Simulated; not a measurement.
# 1T-CrSeTe monolayer in a perpendicular field

Aim: how the 1T-CrSeTe monolayer screens a field along its normal, and what the field does to its bands. A positive field points along +c.

Method: plane-wave DFT, PBE-D3(BJ), built-in PAW (set soft_1); PAW set soft_1.

## (1) Set-up

The cell holds 3 atoms: 1 Te, 1 Cr and 1 Se. Its edges and angles: a = 3.450 Å, b = 3.450 Å, c = 37.412 Å, α = 90.0°, β = 90.0°, γ = 120.0°. Vacuum lies along c.

## (2) Relaxing the slab

The starting cell is a guess, so the in-plane lattice and the atoms are relaxed first, with the slab cut off from its images along the normal.

Contents of input.yaml:

```yaml
crystal:
  lattice:
    - [3.45, 0.0, 0.0]
    - [-1.725, 2.9877876431, 0.0]
    - [0.0, 0.0, 37.4116783408]
  atoms:
    - { symbol: Te, position: [0.6666666667, 0.3333333333, 0.4570765269] }
    - { symbol: Cr, position: [0.0, 0.0, 0.5038365676], spin: 3.0 }
    - { symbol: Se, position: [0.3333333333, 0.6666666667, 0.5429234731] }
  periodic: [true, true, false]
magnetization:
  spin_polarized: true
kpoints:
  mp_grid: { grid: [12, 12, 1] }
hamiltonian:
  xc: pbe
  dispersion: d3bj
  pseudopotentials: { kind: paw, paw: { folder: soft_1 } }
scf:
  occupations: { method: fermi_dirac, width: 0.05 }
  convergence: { dr2_threshold: 1.0e-09 }
relax:
  f_tol: 0.004
  max_steps: 90
  cell: {}
output:
  write_potential: true
  write_density: true
  volumetric_format: npy
```

Started as:

```
dft run input.yaml --threads 2 --pin off --max-ram 3072MiB --backend cpu --events-out ev --progress --plain --runs-dir out
```

Numbers of over 12 decimals in the logs are rounded to 6 here.

The log of the run:

```text
Warning: relax.cell: scf.convergence.dr2_threshold = 1e-9 eV is looser than the 1.71872055839e-10 eV advised for a relaxation that steers and ends on the stress (1e-10 eV for each atom of the cell: 3, times the square of relax.cell.stress_2d_tol = 0.05 N/m over 13.2 Å (the atoms' height at the walk's start and 5 Å past either face), 3.785e-2 GPa, over a crystal's default 0.05). What an SCF threshold leaves in a stress goes as its square root, and in the free energy as the threshold itself, and one threshold admits the most on a small cell: [figures from the program's tests cut] Set scf.convergence.dr2_threshold to 1.71872055839e-10 eV or tighter. [rest of the remark cut]
Engine: dft, x86_64-unknown-linux-gnu
Pseudopotentials: kind: paw
Pseudopotential: Te, paw, valence charge 16, recommended cutoff 420 eV (normal), soft_1/Te.paw
Pseudopotential: Cr, paw, valence charge 14, recommended cutoff 420 eV (normal), soft_1/Cr.paw
Pseudopotential: Se, paw, valence charge 16, recommended cutoff 420 eV (normal), soft_1/Se.paw
Functional definition: PBE
  parameter kappa = 0.804
  parameter beta = 0.066725
  exchange = pbe_x(kappa = kappa, mu = beta*pi^2/3)
  correlation = pbe_c(beta = beta)
Crystal: 3 atoms, lattice volume = 385.635 Å³
Basis set: ecut = 420 eV, 7493 PW (Γ), exchange–correlation on 48×48×512 points (8 copies of the dense FFT grid, shifted against one another)
Bands: 30, of which v1, the nominal top of the filled ones, is band 23 counted from 1 (22 counted from 0)
Symmetry: 6 space group operations
Space group: P3m1 (ITA 156), of the structure as read, at distance tolerance 7.3e-5 Å
Magnetic group: BNS 156.49 (UNI 1279), of the structure as read, at distance tolerance 7.3e-5 Å
k-points: 19 of 144 (time reversal used)
Non-local potential: Te, projectors of the file, l = 0: 2, l = 1: 2, l = 2: 2, l = 3: 1
Non-local potential: Cr, projectors of the file, l = 0: 3, l = 1: 2, l = 2: 3, l = 3: 1
Non-local potential: Se, projectors of the file, l = 0: 2, l = 1: 2, l = 2: 3, l = 3: 1
PAW form: soft (Blöchl's): semilocal exchange-correlation on the pseudo side does not see the compensation charge
PAW one-centre angular grid: Te, 590 points (default); XC on 64 Gauss nodes
PAW one-centre angular grid: Cr, 590 points (default); XC on 64 Gauss nodes
PAW one-centre angular grid: Se, 590 points (default); XC on 64 Gauss nodes
Initial density: superposition of atomic densities (neutral atoms: chi_scale 0, normalization atom)
Starting moments: Σ|m| = 3 μB on 1 of 3 sites
Initial wavefunctions: pseudopotential atomic-orbital guess
Functional: x = pbe(κ = 0.804, μ = 0.219515), c = pbe(β = 0.066725)
SCF iter   1: F=—  HF=-15829.571028 eV  |F-HF|=—  |Δ(HF+E_count)|=         —  Δρ=2.07e-2 (↑2.07e-2 ↓1.44e-2)  dr2=5.12e0  dr2_m=1.45e-1  M=2.333 μB ∫|m|=2.844 μB  β_m=0.30  ethr=3.10e-3  ⟨swp⟩=17.9  Hψ=8957  notcnv=0
Mixer restart at iter 1: flushing history
preconditioner: auto → LDOS  [metal: Δε(μ)=0.080 eV  Ē_g=8.774 eV  σ=0.050 eV  W_gap=0.38  n_scr=22 (ndim 8)  ℏωp=8.0 eV  f_vac=0.800  D(μ)=2.55/eV (n_scr^D=12)]
spin=Collinear: LDOS preconditioning applied to the charge; magnetization (m = ρ↑ − ρ↓) channel mixes plain (no charge-response kernel on spin).
SCF iter   2: F=—  HF=-15828.853400 eV  |F-HF|=—  |Δ(HF+E_count)|=   7.18e-1  Δρ=1.03e-2 (↑1.03e-2 ↓9.87e-3)  dr2=1.77e0  dr2_m=5.98e-2  M=2.356 μB ∫|m|=2.914 μB  β_m=0.46  ethr=3.10e-3  ⟨swp⟩=3.6  Hψ=2417  notcnv=0  defer=68
SCF iter   3: F=—  HF=-15828.683955 eV  |F-HF|=—  |Δ(HF+E_count)|=   1.69e-1  Δρ=3.46e-3 (↑2.11e-3 ↓3.46e-3)  dr2=4.55e-2  dr2_m=1.86e-2  M=2.363 μB ∫|m|=2.989 μB  β_m=0.55  ethr=3.10e-3  ⟨swp⟩=3.0  Hψ=1829  notcnv=0  defer=68
SCF iter   4: F=—  HF=-15828.699730 eV  |F-HF|=—  |Δ(HF+E_count)|=         —  Δρ=1.49e-3 (↑1.49e-3 ↓1.43e-3)  dr2=1.54e-3  dr2_m=6.80e-3  M=2.369 μB ∫|m|=3.057 μB  β_m=0.55  ethr=9.89e-5  ⟨swp⟩=3.5  Hψ=2769  notcnv=0  defer=69
SCF iter   5: F=—  HF=-15828.703566 eV  |F-HF|=—  |Δ(HF+E_count)|=   3.84e-3  Δρ=6.60e-4 (↑6.52e-4 ↓6.60e-4)  dr2=8.20e-4  dr2_m=1.42e-3  M=2.369 μB ∫|m|=3.063 μB  β_m=0.71  ethr=3.35e-6  ⟨swp⟩=3.3  Hψ=2499  notcnv=0  defer=70
SCF iter   6: F=—  HF=-15828.704295 eV  |F-HF|=—  |Δ(HF+E_count)|=   7.29e-4  Δρ=1.25e-4 (↑1.25e-4 ↓5.87e-5)  dr2=6.68e-5  dr2_m=2.42e-5  M=2.368 μB ∫|m|=3.068 μB  β_m=0.77  ethr=1.78e-6  ⟨swp⟩=3.4  Hψ=2502  notcnv=0  defer=70
SCF iter   7: F=—  HF=-15828.704285 eV  |F-HF|=—  |Δ(HF+E_count)|=   1.03e-5  Δρ=2.22e-5 (↑1.98e-5 ↓2.22e-5)  dr2=7.73e-6  dr2_m=7.24e-7  M=2.368 μB ∫|m|=3.067 μB  β_m=0.71  ethr=1.45e-7  ⟨swp⟩=3.6  Hψ=2283  notcnv=0  defer=70
SCF iter   8: F=—  HF=-15828.704288 eV  |F-HF|=—  |Δ(HF+E_count)|=   2.54e-6  Δρ=5.51e-6 (↑3.64e-6 ↓5.51e-6)  dr2=2.43e-7  dr2_m=3.04e-8  M=2.368 μB ∫|m|=3.067 μB  β_m=0.78  ethr=1.68e-8  ⟨swp⟩=3.0  Hψ=1877  notcnv=0  defer=70
SCF iter   9: F=—  HF=-15828.704288 eV  |F-HF|=—  |Δ(HF+E_count)|=   8.33e-7  Δρ=1.85e-6 (↑1.85e-6 ↓1.80e-6)  dr2=7.29e-8  dr2_m=3.75e-9  M=2.368 μB ∫|m|=3.067 μB  β_m=0.69  ethr=5.28e-10  ⟨swp⟩=3.6  Hψ=2452  notcnv=0  defer=70
SCF iter  10: F=—  HF=-15828.704288 eV  |F-HF|=—  |Δ(HF+E_count)|=   2.98e-8  Δρ=5.11e-7 (↑4.52e-7 ↓5.11e-7)  dr2=9.98e-10  dr2_m=4.84e-10  M=2.368 μB ∫|m|=3.067 μB  β_m=0.71  ethr=1.58e-10  ⟨swp⟩=3.7  Hψ=2528  notcnv=0  defer=70
SCF iter  11: F=-15828.704288 eV  HF=-15828.704288 eV  |F-HF|=1.52e-9  |Δ(HF+E_count)|=   5.03e-9  Δρ=1.51e-7 (↑1.28e-7 ↓1.51e-7)  dr2=3.63e-10  dr2_m=3.78e-11  M=2.368 μB ∫|m|=3.067 μB  ethr=2.17e-12  ⟨swp⟩=9.2  Hψ=8179  notcnv=0
WARN: dispersion: an atom stands within reach of a switch of its C6 between two reference coordination numbers of its element: through that C6 alone, e_disp changes by 0.025 eV or more while the distances to its neighbours run over a stretch of 0.05 Å that contains this geometry (sites counted from 0 in the run's list of atoms or, in a supercell that it derives, in that cell's: here a list of 3) — site 1 (Cr): coordination number 6.243 (about 6.03 to 6.45 with every neighbour 0.05 Å farther or nearer), switch near 6.223 between the references 10.619 (weight 0.81) and 1.827 (weight 0.19), e_disp changing by some 0.19 eV. [rest of the remark cut]
SCF 1 converged in 11 iterations: F = -15828.704288 eV  dr2 = 3.63e-10
  greatest PAW one-centre occupation: 1.000 electrons in one spin orbital (limit 2), on the Cr atom at site 1 (counted from 0), in its partial waves of l = 0
[...]
SCF iter   3: F=—  HF=-15828.925804 eV  |F-HF|=—  |Δ(HF+E_count)|=   1.81e-3  Δρ=2.53e-5 (↑2.53e-5 ↓1.99e-5)  dr2=4.24e-7  dr2_m=7.03e-8  M=2.401 μB ∫|m|=3.150 μB  β_m=0.71  ethr=5.25e-9  ⟨swp⟩=3.6  Hψ=2180  notcnv=0
SCF iter   4: F=—  HF=-15828.926440 eV  |F-HF|=—  |Δ(HF+E_count)|=   6.36e-4  Δρ=9.72e-6 (↑9.72e-6 ↓7.62e-6)  dr2=1.80e-7  dr2_m=1.42e-8  M=2.401 μB ∫|m|=3.150 μB  β_m=0.66  ethr=9.21e-10  ⟨swp⟩=4.3  Hψ=2615  notcnv=0  defer=1
SCF iter   5: F=—  HF=-15828.926607 eV  |F-HF|=—  |Δ(HF+E_count)|=   1.67e-4  Δρ=2.35e-6 (↑2.35e-6 ↓1.77e-6)  dr2=9.45e-9  dr2_m=7.99e-10  M=2.401 μB ∫|m|=3.150 μB  β_m=0.62  ethr=3.92e-10  ⟨swp⟩=4.1  Hψ=2241  notcnv=0  defer=2
SCF iter   6: F=—  HF=-15828.926670 eV  |F-HF|=—  |Δ(HF+E_count)|=   6.32e-5  Δρ=4.30e-7 (↑4.30e-7 ↓4.26e-7)  dr2=1.40e-8  dr2_m=9.59e-11  M=2.401 μB ∫|m|=3.150 μB  β_m=0.62  ethr=2.05e-11  ⟨swp⟩=4.9  Hψ=2871  notcnv=0  defer=3
SCF iter   7: F=—  HF=-15828.926672 eV  |F-HF|=—  |Δ(HF+E_count)|=   1.47e-6  Δρ=2.58e-7 (↑2.52e-7 ↓2.58e-7)  dr2=6.05e-9  dr2_m=6.23e-11  M=2.401 μB ∫|m|=3.150 μB  β_m=0.81  ethr=2.05e-11  ⟨swp⟩=2.1  Hψ=1346  notcnv=0  defer=4
SCF iter   8: F=—  HF=-15828.926672 eV  |F-HF|=—  |Δ(HF+E_count)|=   6.87e-8  Δρ=7.80e-8 (↑7.80e-8 ↓7.80e-8)  dr2=6.94e-10  dr2_m=6.49e-12  M=2.401 μB ∫|m|=3.150 μB  β_m=0.86  ethr=1.32e-11  ⟨swp⟩=2.6  Hψ=1567  notcnv=0  defer=4
iter 9 met the thresholds in force, and the SCF goes on: an eigenvalue changes by 1.60 meV, over its tolerance of 0.05 meV (output.eigenvalues, Limitations)
SCF iter   9: F=-15828.926672 eV  HF=-15828.926672 eV  |F-HF|=5.66e-10  |Δ(HF+E_count)|=   9.16e-9  Δρ=5.76e-8 (↑5.76e-8 ↓3.57e-8)  dr2=7.41e-11  dr2_m=1.31e-12  M=2.401 μB ∫|m|=3.150 μB  β_m=0.89  ethr=1.51e-12  ⟨swp⟩=14.1  Hψ=7899  notcnv=0
iter 10 met the thresholds in force, and the SCF goes on: an eigenvalue changes by 3.48 meV, over its tolerance of 0.05 meV (output.eigenvalues, Limitations)
SCF iter  10: F=-15828.926672 eV  HF=-15828.926672 eV  |F-HF|=2.33e-9  |Δ(HF+E_count)|=   1.66e-9  Δρ=9.08e-9 (↑9.08e-9 ↓8.62e-9)  dr2=6.06e-12  dr2_m=6.34e-14  M=2.401 μB ∫|m|=3.150 μB  β_m=1.00  ethr=1.00e-12  ⟨swp⟩=7.9  Hψ=5734  notcnv=0
Mixer restart at iter 10: flushing history
iter 11 met the thresholds in force, and the SCF goes on: an eigenvalue changes by 0.13 meV, over its tolerance of 0.06 meV (output.eigenvalues, Limitations)
SCF iter  11: F=-15828.926672 eV  HF=-15828.926672 eV  |F-HF|=2.91e-10  |Δ(HF+E_count)|=   2.20e-9  Δρ=5.98e-8 (↑5.98e-8 ↓3.50e-8)  dr2=4.85e-10  dr2_m=1.19e-12  M=2.401 μB ∫|m|=3.150 μB  β_m=1.00  ethr=1.00e-12  ⟨swp⟩=8.3  Hψ=5818  notcnv=0  κ⁻¹=1.0e0(r=1)
SCF iter  12: F=-15828.926672 eV  HF=-15828.926672 eV  |F-HF|=3.46e-11  |Δ(HF+E_count)|=  1.27e-11  Δρ=9.74e-9 (↑9.74e-9 ↓8.26e-9)  dr2=6.83e-12  dr2_m=7.55e-15  M=2.401 μB ∫|m|=3.150 μB  ethr=1.00e-12  ⟨swp⟩=7.6  Hψ=5600  notcnv=0
WARN: dispersion: an atom stands within reach of a switch of its C6 between two reference coordination numbers of its element: through that C6 alone, e_disp changes by 0.025 eV or more while the distances to its neighbours run over a stretch of 0.05 Å that contains this geometry (sites counted from 0 in the run's list of atoms or, in a supercell that it derives, in that cell's: here a list of 3) — site 1 (Cr): coordination number 6.053 (about 5.84 to 6.27 with every neighbour 0.05 Å farther or nearer), switch near 6.223 between the references 1.827 (weight 1.00) and 10.619 (weight 0.00), e_disp changing by some 0.18 eV. [rest of the remark cut]
SCF 9 converged in 12 iterations: F = -15828.926672 eV  dr2 = 6.83e-12
relax step   9: F+E_penalty+E_count = -15828.92667193 eV  Δ(F+E_penalty+E_count) = -4.060e-4 eV  max|allowed force component| = 1.203e-3 eV/Å  Δτ_max = 0.0000 Å  P = -0.005 N/m  Ω = 396.767 Å³  fix = [c, alpha, beta]  reactions: c -0.000 N/m  stress off target by 4.60e-3 N/m on what of the cell is left free  SCF on the basis re-selected at this cell (its energy is not comparable with the rows above)  (12 SCF iters)
basis re-selected at this cell: Δ(F+E_penalty+E_count) = -4.060e-4 eV, ΔP = -0.001 N/m vs the last step (what re-selecting the basis moved, of the pressure what is left beyond the Pulay correction that the steps carried, after the strain that the cell walked since its last selection, with what the two solves' SCF thresholds leave and, on support functions, any second-order correction that the steps lacked; it is no m [...]
WARN: The output density's exchange-correlation potential varies sharply where the density is thin. Do not read a vacuum level from v_tot or v_xc, or from such a field of the output density. On a cell that repeats whose density bears no net charge and no dipole along the vacuum's axis use v_es (v_loc + v_h of the components); under efield.dipole_correction with no amplitude use v_es + v_field, which holds any externa [...]
SCF converged after 12 iterations
an eigenvalue changed by more than its tolerance at an iteration that met the thresholds in force, so the SCF went on 3 times, its first undamped step at iteration 10: the last check found none over its tolerance
Magnetization: 2.4014 μB (24.2007 up, 21.7993 down)
Absolute magnetization: 3.1488 μB (∫|ρ↑−ρ↓|, with the PAW one-centre terms)
Spin contamination: 0.2076 ħ² per cell (⟨S²⟩ above its minimum at these occupations)
Per-site moments (μB) at R_I (Å): [(-0.131890, 1.129784), (2.449669, 1.004564), (-0.108641, 1.004564)]
Free energy (F): -15828.926672 eV
Harris-Foulkes:  -15828.926672 eV  (|F-HF|=3.46e-11)
Internal energy: -15828.915829 eV  (E = F + TS)
E sigma→0 (E₀):  -15828.921251 eV
Entropy (-TS):   -0.010843 eV (-3.614 meV/atom)
Fermi energy:    -5.109044 eV
--- Per-component energies (eV) ---
  E_band       = -1552.890867
  E_kinetic    = 584.470956
  E_local      = -144819.087363  (includes V_loc(G=0)·N_el)
  E_nonlocal   = -241.798242
  E_hartree    = 72060.365095
  E_xc         = -322.437578
  E_vxc        = -338.327414  (∫ρ·V_xc dr)
  E_paw        = -8023.334979  (= ΣΔE_a)
  E_vpaw       = -858.879464  (= ΣTr[D̂ρ^β])
  E_aug_tail   = 0.000558  (compensation charges beyond the density's cutoff)
  E_ewald      = 64933.980255
  E_disp       = -1.074531  (pairwise vdW)
  E_smearing   = -0.010843  (= −TS)
  E_closure    = 0.000000  (closes the sum)
  Σ components = -15828.926672   (vs F -15828.926672, Δ=0.00e0)
--- Forces (eV/Å), atoms counted from 1 ---
  atom   1  Te     0.00000000     0.00000000     0.00013959
  atom   2  Cr     0.00000000    -0.00000000    -0.00120349
  atom   3  Se    -0.00000000    -0.00000000     0.00106378
  max |Σ_I F_I| component: 1.11e-7 eV/Å
--- 2D stress c σ (N/m, compression-positive) ---
       -0.004604      -0.000000       0.000000
        0.000000      -0.004604       0.000000
        0.000000       0.000000      -0.000000
  P = ½ c Tr σ = -0.0046 N/m
--- Band table (eV; the first three rows and the last of 38) ---
  k-point 0 ↑: bands = [... 19 lower, -7.1165, -6.2849, -6.2849, -5.4963, -3.5653, -3.5653, -1.8609, -1.8609, ... 3 higher]
  k-point 1 ↑: bands = [... 19 lower, -6.9505, -6.3521, -6.3354, -5.5427, -3.9573, -3.6374, -2.4585, -1.9976, ... 3 higher]
  k-point 2 ↑: bands = [... 19 lower, -6.9274, -6.6126, -6.4398, -5.6957, -4.6149, -3.8820, -3.3371, -2.2568, ... 3 higher]
  k-point 18 ↓: bands = [... 19 lower, -8.1680, -7.0960, -7.0137, -3.3287, -3.1560, -3.1123, -2.3889, -1.9421, ... 3 higher]
  the weakly bound empty levels are not read free of the cell's end (no_gap_told)
--- Relaxed structure (8 steps of the walk, 8 accepted, 1 SCFs on fresh bases) ---
  F+E_penalty+E_count = -15828.92667193 eV   max|allowed force component| = 1.203e-3 eV/Å   (the final SCF, on the basis selected at the relaxed cell)
  cell:  # Å, volume = 396.7670 Å³
    - [3.499443, 0, 0]
    - [-1.749721, 3.030606, 0]
    - [0, 0, 37.4116783408]
  atoms:
    - { symbol: Te, position: [0.666667, 0.333333, 0.456213] }
    - { symbol: Cr, position: [0, 0, 0.505640] }
    - { symbol: Se, position: [0.333333, 0.666667, 0.541983] }
```

Run time: 2.4 min. Hardware: 2 threads of Intel Xeon Platinum 8488C (Sapphire Rapids), shared host; peak memory 0.88 GiB.

Step by step:

| step | energy less that of the first step (eV) | largest force component (eV/Å) | volume (Å³) |
| --- | --- | --- | --- |
| 1 | 0.0000 | 2.3494 | 385.63 |
| 2 | -0.0135 | 1.0566 | 411.43 |
| 3 | -0.1365 | 0.7134 | 412.72 |
| 4 | -0.1828 | 0.6039 | 409.60 |
| 5 | -0.2150 | 0.1525 | 405.40 |
| 6 | -0.2199 | 0.0537 | 401.70 |
| 7 | -0.2219 | 0.0253 | 397.11 |
| 8 | -0.2220 | 0.0013 | 396.77 |
| 9* | -0.2224 | 0.0012 | 396.77 |

Relaxation steps marked * repeat the geometry before them on a plane-wave basis chosen anew for their cell, so energy and pressure can jump there.

The run keeps the 6 symmetry operations that it works with, so distortions that break them were not tested.

| cell as run | before | after | change |
| --- | --- | --- | --- |
| a (Å) | 3.450 | 3.499 | +1.4 % |
| b (Å) | 3.450 | 3.499 | +1.4 % |

The atoms that moved most (Å, along periodic axes as changes of fractional coordinates times the final cell, across vacuum about the mean position):

| atom | dx | dy | dz | length |
| --- | --- | --- | --- | --- |
| Cr2 | 0.000 | 0.000 | 0.067 | 0.067 |
| Se3 | 0.000 | 0.000 | -0.035 | 0.035 |
| Te1 | 0.000 | 0.000 | -0.032 | 0.032 |

Final coordinates:

```
Te Cr Se
1.0
     3.49944    0.00000    0.00000
    -1.74972    3.03061    0.00000
     0.00000    0.00000   37.41168
Te Cr Se
1 1 1
Direct
  0.66667 0.33333 0.45621
  0.00000 0.00000 0.50564
  0.33333 0.66667 0.54198
```

Numbers from this step:

```yaml
energy_at_zero_smearing: -15828.9213 eV
total_moment: 2.401 μB
site_moments: -0.1319, 2.450, -0.1086 μB
```

Site moment by atom:

| atom | site moment (μB) |
| --- | --- |
| Te1 | -0.13 |
| Cr2 | 2.45 |
| Se3 | -0.11 |

The lattice constant a goes from 3.450 to 3.499 Å.

(Part 1 of 2 ends here.)

[Logs are printed without paths, hosts, clocks, repeated set-up lines and the standing remarks that a program may print on its own settings, such as how far it seeks lower states.]

[Hosts, paths, dates, database ids (printed as entryN), source tags and the programs' standing remarks are cut or masked in the printed files.]

[Maps of the electrostatic potential energy from the program leave out the sawtooth potential of an applied field or a dipole correction, so their vacuum need not be flat; planar profiles and work functions include it.]
